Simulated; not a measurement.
## SiSnP2N6: complex band structure

Aim: relax a made-up compound, SiSnP2N6, and see how good a tunnel barrier it would be. It is built by putting Sn for part of the Si in the SiPN3 structure of space group P2_1, with the volume rescaled by atomic radii. The parent structure comes from the Materials Project.

Method: LDA DFT, plane waves, PAW files, in the first sound run; inputs show where later runs differ.

Most raw output is cut from this account.

The structure was built from a prototype and need not be the compound's stable phase.

**1. Starting point**

The cell holds 10 atoms: 1 Si, 1 Sn, 2 P and 6 N. Cell: a = 5.396 Å, b = 4.803 Å, c = 5.413 Å, α = 90.0°, β = 119.7°, γ = 90.0°. It derives from SiPN3. Sn for part of the Si in the SiPN3 structure of space group P2_1.

Coordinates:

```
Si Sn P N
1.0
     5.39560    0.00000    0.00000
     0.00000    4.80311    0.00000
    -2.68436    0.00000    4.70055
Si Sn P N
1 1 2 6
Direct
  0.32537 0.50373 0.32393
  0.67463 0.00373 0.67607
  0.99393 0.49540 0.66562
  0.00607 0.99540 0.33438
  0.33246 0.85855 0.42719
  0.91546 0.84226 0.56933
  0.66754 0.35855 0.57281
  0.08454 0.34226 0.43067
  0.76919 0.93327 0.01676
  0.23081 0.43327 0.98324
```

**2. Cell and atoms at rest**

The substituted atoms don't fit the parent's cell, so cell and atoms relax together. A small smearing keeps the run stable in case the gap closes on the way.

The input, input.yaml:

```yaml
crystal:
  lattice:
    - [5.3956018081, 0.0, 0.0]
    - [0.0, 4.8031128301, 0.0]
    - [-2.6843645543, 0.0, 4.7005513011]
  atoms:
    - { symbol: Si, position: [0.325365, 0.503728, 0.323925] }
    - { symbol: Sn, position: [0.674635, 0.003728, 0.676075] }
    - { symbol: P, position: [0.993926, 0.495395, 0.66562] }
    - { symbol: P, position: [0.006074, 0.995395, 0.33438] }
    - { symbol: "N", position: [0.332458, 0.858547, 0.427186] }
    - { symbol: "N", position: [0.91546, 0.842258, 0.569334] }
    - { symbol: "N", position: [0.667542, 0.358547, 0.572814] }
    - { symbol: "N", position: [0.08454, 0.342258, 0.430666] }
    - { symbol: "N", position: [0.769192, 0.933272, 0.016764] }
    - { symbol: "N", position: [0.230808, 0.433272, 0.983236] }
kpoints:
  mp_grid: { grid: [6, 4, 6] }
scf:
  occupations: { method: gaussian, width: 0.03 }
hamiltonian:
  xc: lda
output:
  forces: true
  stress: true
relax:
  f_tol: 0.02
  max_steps: 60
  cell: {}
```

Run with:

```sh
$ dft run input.yaml --threads 2 --pin off --max-ram 4096MiB --backend cpu --events-out ev --progress --plain --runs-dir out
```

The job ended after 87 s (2 threads of AMD EPYC 9R45, shared host; peak memory 0.64 GiB).

The steps of the relaxation:

```tsv
step	energy less that of the first step (eV)	largest force component (eV/Å)	pressure (GPa)	volume (Å³)
1	0.0000	13.8460	12.78	121.82
2	-3.1813	2.5828	-3.36	126.33
3	-3.6478	0.9283	-1.76	123.97
4	-3.8838	0.5776	0.18	120.91
5	-3.9330	1.1021	-0.72	119.25
6	-3.9871	0.4856	0.46	119.92
7	-4.0074	0.2038	0.33	119.78
8	-4.0184	0.1062	-0.27	120.00
9	-4.0213	0.0471	-0.03	119.84
10	-4.0230	0.0488	0.06	119.75
11	-4.0238	0.0673	0.00	119.67
12	-4.0242	0.0400	-0.01	119.65
13	-4.0244	0.0239	0.01	119.65
14	-4.0244	0.0048	-0.02	119.66
15*	-4.0225	0.0045	-0.15	119.66
16	-4.0236	0.0351	0.01	119.47
17	-4.0237	0.0099	0.01	119.47
18*	-4.0230	0.0100	0.01	119.47
```

Relaxation steps marked * repeat the geometry before them on a plane-wave basis chosen anew for their cell, so energy and pressure can jump there.

```tsv
cell as run	before	after	change
a (Å)	5.396	5.390	-0.1 %
b (Å)	4.803	4.739	-1.3 %
c (Å)	5.413	5.441	+0.5 %
α (°)	90.00	93.29	+3.7 %
β (°)	119.73	120.48	+0.6 %
γ (°)	90.00	90.53	+0.6 %
volume (Å³/atom)	12.18	11.95	-1.9 %
```

The atoms that moved most (Å, as changes of fractional coordinates times the final cell):

```tsv
atom	dx	dy	dz	length
N10	-0.515	-0.156	-0.146	0.558
N7	0.138	0.149	-0.392	0.441
N9	-0.302	-0.081	0.265	0.410
N6	0.307	-0.001	0.203	0.368
Sn2	0.075	0.176	0.220	0.292
N8	0.163	-0.045	0.152	0.228
N5	0.051	-0.015	-0.178	0.186
P4	0.069	-0.054	0.121	0.150
```

The relaxed structure:

```xyz
10
Lattice="5.3900 -0.0256 -0.0456 -0.0228 4.7358 -0.1715 -2.7213 -0.1551 4.7094" Properties=species:S:1:pos:R:3 pbc="T T T"
Si    0.8401    2.3117    1.2996
Sn    1.8718    0.0718    3.3724
P     3.5678    2.2599    2.8830
P    -0.8309    4.6075    1.5251
N     0.6612    3.9762    1.6718
N     3.6732    3.8760    2.6983
N     2.1690    1.7415    2.2138
N    -0.5607    1.5069    2.1174
N     3.7772    4.3164    0.1491
N    -1.9564    1.7370    4.3997
```

This step gave:

```yaml
free_energy: -10187.9125 eV
fermi_energy: 8.871 eV
pressure: 0.008766 GPa
```

The largest force component on a free atom ends at 0.0100 eV/Å.

**3. Band edges**

The energy window and the wavevectors of the next steps follow from the band edges, so these are searched first, off the mesh as well.

The input, input.yaml:

```yaml
crystal:
  lattice:
    - [5.3900308922, -0.0256191948, -0.0455635989]
    - [-0.0228059608, 4.7357826799, -0.1714794445]
    - [-2.7212871576, -0.1550720209, 4.7093589025]
  atoms:
    - { symbol: Si, position: [0.3079989146, 0.4995300617, 0.2971357225] }
    - { symbol: Sn, position: [0.7132672864, 0.0427508731, 0.7245730864] }
    - { symbol: P, position: [0.9872055189, 0.5034984042, 0.6400601245] }
    - { symbol: P, position: [0.0317716835, 0.9848686494, 0.3600043467] }
    - { symbol: "N", position: [0.3227863846, 0.85409268, 0.3892078421] }
    - { symbol: "N", position: [0.9946896335, 0.8439164945, 0.6133155877] }
    - { symbol: "N", position: [0.6516806643, 0.3873111546, 0.4904892053] }
    - { symbol: "N", position: [0.1311684121, 0.3340721545, 0.4630588801] }
    - { symbol: "N", position: [0.7411312274, 0.9178231175, 0.0722495851] }
    - { symbol: "N", position: [0.1183002746, 0.3985364105, 0.9499056195] }
kpoints:
  mp_grid: { grid: [6, 6, 6] }
  band_path: { path: [VBM, CBM], npoints: 30 }
scf:
  occupations: { method: fixed }
hamiltonian:
  xc: lda
output:
  eigenvalues: true
  write_potential: true
  write_density: true
  volumetric_format: npy
```

The job ended after 21 s (2 threads; peak memory 0.68 GiB; 42 s of CPU time).

Numbers from this step:

```yaml
fermi_energy: 7.702 eV
gap_on_the_k_mesh: 2.337 eV
gap_on_path: 2.337 eV, by band count; negative where bands overlap
direct_gap_on_path: 2.350 eV
edge_places_on_path: 0, 0.6578 1/A along the path
```

Electronic bands along the path, in eV, zero at the Fermi level (highest filled level under fixed occupations); v1 is the highest filled band, c1 the lowest empty one:

```tsv
point	v4	v3	v2	v1	c1	c2	c3	c4
VBM	-1.55	-1.27	-0.89	0.00	2.96	3.89	4.45	5.15
halfway	-1.68	-1.23	-1.05	-0.01	2.75	4.52	5.05	5.28
CBM	-1.54	-1.14	-1.00	-0.01	2.34	4.37	4.86	5.33
```

The searched edges give 2.34 eV, as on the mesh.

**4. Complex bands, plane (010)**

This step: LDA DFT, plane waves, PAW files; complex bands by layer matching along the plane's normal.

The same crystal is laid in a cell whose first two vectors span the (010) plane (indices of the standard conventional cell, whose axes can be ordered otherwise than in the bulk input). At fixed energy and wavevector in the plane the solver finds all kz, real and complex. A few wavevectors are listed, (0, 0), (0, 0.4948) and (0.5, 0) in units of the plane's reciprocal vectors; the slowest state needn't be among them.

The input, input.yaml:

```yaml
crystal:
  lattice:
    - [5.441278563, 0.0, 0.0]
    - [-0.271973591, 4.731130232, 0.0]
    - [2.734361822, 0.207162498, 4.640637298]
  atoms:
    - { symbol: Si, position: [0.2971357225, 0.4995300617, 0.6920010854] }
    - { symbol: Sn, position: [0.7245730864, 0.0427508731, 0.2867327136] }
    - { symbol: P, position: [0.6400601245, 0.5034984042, 0.0127944811] }
    - { symbol: P, position: [0.3600043467, 0.9848686494, 0.9682283165] }
    - { symbol: "N", position: [0.3892078421, 0.85409268, 0.6772136154] }
    - { symbol: "N", position: [0.6133155877, 0.8439164945, 0.0053103665] }
    - { symbol: "N", position: [0.4904892053, 0.3873111546, 0.3483193357] }
    - { symbol: "N", position: [0.4630588801, 0.3340721545, 0.8688315879] }
    - { symbol: "N", position: [0.0722495851, 0.9178231175, 0.2588687726] }
    - { symbol: "N", position: [0.9499056195, 0.3985364105, 0.8816997254] }
kpoints:
  mp_grid: { grid: [6, 6, 6] }
scf:
  occupations: { method: fixed }
hamiltonian:
  xc: lda
output:
  eigenvalues: true
  transmission:
    leads: [[0, 0]]
    kpoints: [[0.0, 0.0], [0.0, 0.4948], [0.5, 0.0]]
    e_range: [-1.0, 3.34]
    de: 0.09
```

It took 32 s on 2 threads; peak memory 0.81 GiB; 51 s of CPU time.

Numbers from this step:

* level to which the leads are filled: 1.169 eV from the Fermi level
* decay constant at the filling level, zone centre: 0.3568 Å⁻¹
* decay constant at the filling level, slowest listed point: 0.3452 Å⁻¹

K parallel (0, 0); values up to 1.5 1/Å, a degenerate pair printed once or twice; energies at which all values exceed this have no row. The Im kz of the slowest decaying states by energy, zero at the highest filled level on the SCF mesh:

```tsv
energy (eV)	decay 1 (Å⁻¹)	decay 2 (Å⁻¹)	decay 3 (Å⁻¹)	decay 4 (Å⁻¹)
-1.0000	0.239	0.262	0.409	0.611
-0.7300	0.0520	0.286	0.378	0.477
-0.4600	0.129	0.317	0.41	0.526
-0.2800	0.255	0.331	0.421	0.554
-0.0100	0.0304	0.345	0.345	0.431
0.2600	0.216	0.351	0.401	0.434
0.5300	0.300	0.341	0.433	0.442
0.7100	0.336	0.431	0.463	0.602
0.9800	0.351	0.425	0.489	0.596
1.2500	0.359	0.416	0.511	0.587
1.5200	0.341	0.390	0.530	0.577
1.7900	0.280	0.404	0.554	0.565
1.9700	0.235	0.409	0.553	0.556
2.2400	0.126	0.413	0.541	0.549
2.5100	0.414	0.523	0.542	0.765
2.7800	0.412	0.503	0.531	0.732
2.9600	0.411	0.486	0.505	0.539
3.2300	0.407	0.458	0.464	0.545
```

K parallel (0, 0.4948); values up to 1.5 1/Å, a degenerate pair printed once or twice; energies at which all values exceed this have no row. The Im kz of the slowest decaying states by energy, zero at the highest filled level on the SCF mesh:

```tsv
energy (eV)	decay 1 (Å⁻¹)	decay 2 (Å⁻¹)	decay 3 (Å⁻¹)	decay 4 (Å⁻¹)
-1.00	0.154	0.171	0.196	0.332
-0.82	0.228	0.236	0.250	0.256
-0.55	0.307	0.377	0.425	0.433
-0.37	0.330	0.418	0.429	0.477
-0.10	0.371	0.411	0.449	0.573
-0.01	0.383	0.411	0.454	0.601
0.08	0.113	0.394	0.413	0.457
0.26	0.194	0.414	0.416	0.462
0.53	0.261	0.422	0.439	0.466
0.71	0.292	0.425	0.453	0.467
0.98	0.327	0.429	0.466	0.472
1.16	0.345	0.432	0.464	0.483
1.34	0.359	0.434	0.460	0.494
1.61	0.373	0.437	0.456	0.508
1.79	0.378	0.434	0.460	0.517
2.06	0.378	0.419	0.483	0.531
2.24	0.372	0.404	0.495	0.496
2.42	0.357	0.387	0.460	0.462
2.69	0.288	0.366	0.423	0.423
2.87	0.173	0.352	0.406	0.406
3.14	0.324	0.387	0.387	0.522
3.32	0.298	0.374	0.375	0.511
```

K parallel (0.5, 0); values up to 1.5 1/Å, a degenerate pair printed once or twice; energies at which all values exceed this have no row. Table of Im kz of the slowest decaying states by energy, zero at the highest filled level on the SCF mesh:

```tsv
energy (eV)	decay 1 (Å⁻¹)	decay 2 (Å⁻¹)	decay 3 (Å⁻¹)	decay 4 (Å⁻¹)
-1.00	0.294	0.399	0.480	0.928
-0.82	0.210	0.258	0.263	0.368
-0.55	0.114	0.398	0.484	0.525
-0.37	0.160	0.275	0.439	0.526
-0.10	0.244	0.338	0.492	0.550
-0.01	0.263	0.349	0.505	0.553
0.08	0.280	0.359	0.517	0.555
0.26	0.308	0.374	0.536	0.559
0.53	0.340	0.391	0.555	0.561
0.71	0.357	0.399	0.560	0.563
0.98	0.378	0.408	0.555	0.569
1.16	0.389	0.413	0.551	0.570
1.34	0.399	0.416	0.544	0.569
1.61	0.410	0.418	0.531	0.565
1.79	0.417	0.419	0.519	0.561
2.06	0.417	0.424	0.498	0.553
2.24	0.415	0.428	0.479	0.547
2.42	0.412	0.431	0.457	0.539
2.69	0.406	0.411	0.434	0.526
2.87	0.365	0.401	0.437	0.516
3.14	0.116	0.275	0.391	0.441
3.32	0.368	0.384	0.446	0.486
```

At the listed wavevectors the last open channel is at -0.01 eV and the next at +2.42 eV on the grid. At +1.16 eV, the grid energy nearest the filling level (the middle of the gap on the SCF mesh), the slowest state at the listed wavevectors decays with κ = 0.345 Å⁻¹, its amplitude falling by e over 2.9 Å. Through 1 nm of this crystal that state's transmission falls by exp(−2 × 0.345 Å⁻¹ × 10 Å) = 0.0010.

**5. Complex bands, plane (001)**

The same for the (001) plane, at (0, 0), (0.4948, 0) and (0.5, 0), to see how the decay depends on direction.

The input, input.yaml:

```yaml
crystal:
  lattice:
    - [4.738941116, 0.0, 0.0]
    - [-0.049892697, 5.390053443, 0.0]
    - [0.312281591, 2.763238824, 4.677018688]
  atoms:
    - { symbol: Si, position: [0.4995300617, 0.3079989146, 0.7028642775] }
    - { symbol: Sn, position: [0.0427508731, 0.7132672864, 0.2754269136] }
    - { symbol: P, position: [0.5034984042, 0.9872055189, 0.3599398755] }
    - { symbol: P, position: [0.9848686494, 0.0317716835, 0.6399956533] }
    - { symbol: "N", position: [0.85409268, 0.3227863846, 0.6107921579] }
    - { symbol: "N", position: [0.8439164945, 0.9946896335, 0.3866844123] }
    - { symbol: "N", position: [0.3873111546, 0.6516806643, 0.5095107947] }
    - { symbol: "N", position: [0.3340721545, 0.1311684121, 0.5369411199] }
    - { symbol: "N", position: [0.9178231175, 0.7411312274, 0.9277504149] }
    - { symbol: "N", position: [0.3985364105, 0.1183002746, 0.0500943805] }
kpoints:
  mp_grid: { grid: [6, 6, 6] }
scf:
  occupations: { method: fixed }
hamiltonian:
  xc: lda
output:
  eigenvalues: true
  transmission:
    leads: [[0, 0]]
    kpoints: [[0.0, 0.0], [0.4948, 0.0], [0.5, 0.0]]
    e_range: [-1.0, 3.34]
    de: 0.07
```

Run time: 38 s. Hardware: 2 threads; peak memory 0.83 GiB; 60 s of CPU time.

This step gave:

```yaml
decay_constant_at_the_filling_level_zone_centre: 0.3522 Å⁻¹
decay_constant_at_the_filling_level_slowest_listed_point: 0.3125 Å⁻¹
```

K parallel (0, 0); values up to 1.5 1/Å, a degenerate pair printed once or twice; energies at which all values exceed this have no row. Im kz of the slowest decaying states against energy, zero at the highest filled level on the SCF mesh:

```tsv
energy (eV)	decay 1 (Å⁻¹)	decay 2 (Å⁻¹)	decay 3 (Å⁻¹)	decay 4 (Å⁻¹)
-1.00	0.250	0.254	0.356	0.719
-0.79	0.168	0.340	0.35	0.358
-0.58	0.355	0.391	0.395	0.722
-0.37	0.362	0.377	0.420	0.711
-0.16	0.369	0.429	0.438	0.700
-0.02	0.372	0.447	0.454	0.691
0.12	0.139	0.375	0.453	0.474
0.33	0.212	0.378	0.459	0.499
0.54	0.258	0.379	0.462	0.519
0.75	0.292	0.377	0.463	0.535
0.96	0.319	0.372	0.462	0.549
1.17	0.352	0.460	0.561	0.597
1.38	0.354	0.457	0.571	0.573
1.59	0.351	0.455	0.547	0.579
1.80	0.312	0.365	0.455	0.517
2.01	0.251	0.378	0.457	0.486
2.22	0.153	0.388	0.456	0.459
2.50	0.410	0.456	0.566	0.577
2.71	0.402	0.449	0.551	0.571
2.92	0.394	0.438	0.534	0.564
3.13	0.384	0.424	0.517	0.556
3.34	0.373	0.405	0.498	0.547
```

K parallel (0.4948, 0); values up to 1.5 1/Å, a degenerate pair printed once or twice; energies at which all values exceed this have no row. The Im kz of the slowest decaying states by energy, zero at the highest filled level on the SCF mesh:

```tsv
energy (eV)	decay 1 (Å⁻¹)	decay 2 (Å⁻¹)	decay 3 (Å⁻¹)	decay 4 (Å⁻¹)
-1.00	0.0992	0.101	0.180	0.232
-0.79	0.207	0.218	0.389	0.581
-0.58	0.255	0.263	0.267	0.396
-0.37	0.332	0.337	0.378	0.400
-0.16	0.371	0.374	0.404	0.432
-0.02	0.388	0.391	0.406	0.456
0.12	0.125	0.403	0.405	0.407
0.33	0.198	0.409	0.420	0.422
0.54	0.242	0.409	0.433	0.434
0.75	0.273	0.409	0.443	0.444
0.96	0.296	0.407	0.450	0.450
1.17	0.313	0.403	0.454	0.454
1.38	0.324	0.399	0.456	0.456
1.59	0.331	0.394	0.455	0.455
1.80	0.333	0.388	0.451	0.451
2.01	0.327	0.382	0.444	0.444
2.22	0.314	0.377	0.433	0.434
2.50	0.278	0.370	0.411	0.411
2.71	0.228	0.363	0.386	0.387
2.92	0.0998	0.352	0.354	0.354
3.13	0.317	0.320	0.341	0.535
3.34	0.294	0.296	0.325	0.543
```

K parallel (0.5, 0); values up to 1.5 1/Å, a degenerate pair printed once or twice; energies at which all values exceed this have no row. Im kz of the slowest decaying states against energy, zero at the highest filled level on the SCF mesh:

```tsv
energy (eV)	decay 1 (Å⁻¹)	decay 2 (Å⁻¹)	decay 3 (Å⁻¹)	decay 4 (Å⁻¹)
-1.00	0.100	0.180	0.232	0.344
-0.86	0.181	0.384	0.526	0.662
-0.65	0.152	0.203	0.394	0.631
-0.51	0.292	0.317	0.397	0.620
-0.30	0.349	0.399	0.401	0.626
-0.16	0.372	0.404	0.432	0.646
-0.02	0.390	0.406	0.456	0.684
0.05	0.0831	0.397	0.407	0.465
0.19	0.155	0.408	0.410	0.481
0.40	0.214	0.409	0.425	0.497
0.54	0.242	0.409	0.434	0.505
0.75	0.273	0.409	0.443	0.515
0.89	0.289	0.407	0.448	0.520
1.10	0.307	0.405	0.453	0.526
1.24	0.317	0.402	0.455	0.529
1.45	0.327	0.397	0.456	0.532
1.59	0.331	0.394	0.455	0.533
1.80	0.333	0.388	0.451	0.535
1.94	0.330	0.384	0.447	0.535
2.15	0.319	0.379	0.437	0.535
2.29	0.307	0.376	0.429	0.535
2.50	0.278	0.370	0.411	0.534
2.64	0.248	0.366	0.396	0.534
2.85	0.164	0.357	0.365	0.533
2.99	0.341	0.350	0.534	0.593
3.20	0.310	0.336	0.537	0.582
3.34	0.295	0.325	0.543	0.576
```

At the listed wavevectors the last open channel is at -0.02 eV and the next at +2.36 eV on the grid. At +1.17 eV, the grid energy nearest the filling level (the middle of the gap on the SCF mesh), the slowest state at the listed wavevectors decays with κ = 0.312 Å⁻¹, its amplitude falling by e over 3.2 Å; the first such run, plane (010), gave 0.345 Å⁻¹.

**6. Band edges at another level, cutoff 500 eV**

This step: r2SCAN DFT, plane waves, PAW files.

The edges again with r2SCAN, at the same atoms. Against that run the cutoff is 500 eV against 420.

The input, input.yaml:

```yaml
crystal:
  lattice:
    - [5.3900308922, -0.0256191948, -0.0455635989]
    - [-0.0228059608, 4.7357826799, -0.1714794445]
    - [-2.7212871576, -0.1550720209, 4.7093589025]
  atoms:
    - { symbol: Si, position: [0.3079989146, 0.4995300617, 0.2971357225] }
    - { symbol: Sn, position: [0.7132672864, 0.0427508731, 0.7245730864] }
    - { symbol: P, position: [0.9872055189, 0.5034984042, 0.6400601245] }
    - { symbol: P, position: [0.0317716835, 0.9848686494, 0.3600043467] }
    - { symbol: "N", position: [0.3227863846, 0.85409268, 0.3892078421] }
    - { symbol: "N", position: [0.9946896335, 0.8439164945, 0.6133155877] }
    - { symbol: "N", position: [0.6516806643, 0.3873111546, 0.4904892053] }
    - { symbol: "N", position: [0.1311684121, 0.3340721545, 0.4630588801] }
    - { symbol: "N", position: [0.7411312274, 0.9178231175, 0.0722495851] }
    - { symbol: "N", position: [0.1183002746, 0.3985364105, 0.9499056195] }
kpoints:
  mp_grid: { grid: [6, 6, 6] }
  band_path: { path: [VBM, CBM], npoints: 30 }
scf:
  occupations: { method: fixed }
hamiltonian:
  xc: r2scan
output:
  eigenvalues: true
```

The job ended after 41 s (2 threads; peak memory 0.95 GiB; 82 s of CPU time).

Numbers from this step:

| Quantity | Value |
| --- | --- |
| free energy | -10509.4775 eV |
| Fermi energy | 7.723 eV |
| gap on the k-mesh | 2.944 eV |
| gap on path | 2.944 eV, by band count; negative where bands overlap |
| direct gap on path | 2.951 eV |
| edge places on path | 0, 0.6647 1/A along the path |

Electronic bands along the path, in eV, zero at the Fermi level (highest filled level under fixed occupations); v1 is the highest filled band, c1 the lowest empty one:

```tsv
point	v4	v3	v2	v1	c1	c2	c3	c4
VBM	-1.54	-1.25	-0.88	0.00	3.61	4.61	5.20	5.88
halfway	-1.67	-1.22	-1.03	-0.01	3.38	5.23	5.79	6.03
CBM	-1.55	-1.13	-0.98	-0.01	2.94	5.06	5.59	6.07
```

The searched edges give 2.94 eV, as on the mesh.

For the gap on the k-mesh, step 3 gave 2.34 eV; this run, with r2SCAN and cutoff 500 eV, gives 2.94 eV.

(Continued in part 2 of 2.)

[Logs are printed without paths, hosts, clocks, repeated set-up lines and the standing remarks that a program may print on its own settings, such as how far it seeks lower states.]

[Hosts, paths, dates, database ids (printed as entryN), source tags and the programs' standing remarks are cut or masked in the printed files.]
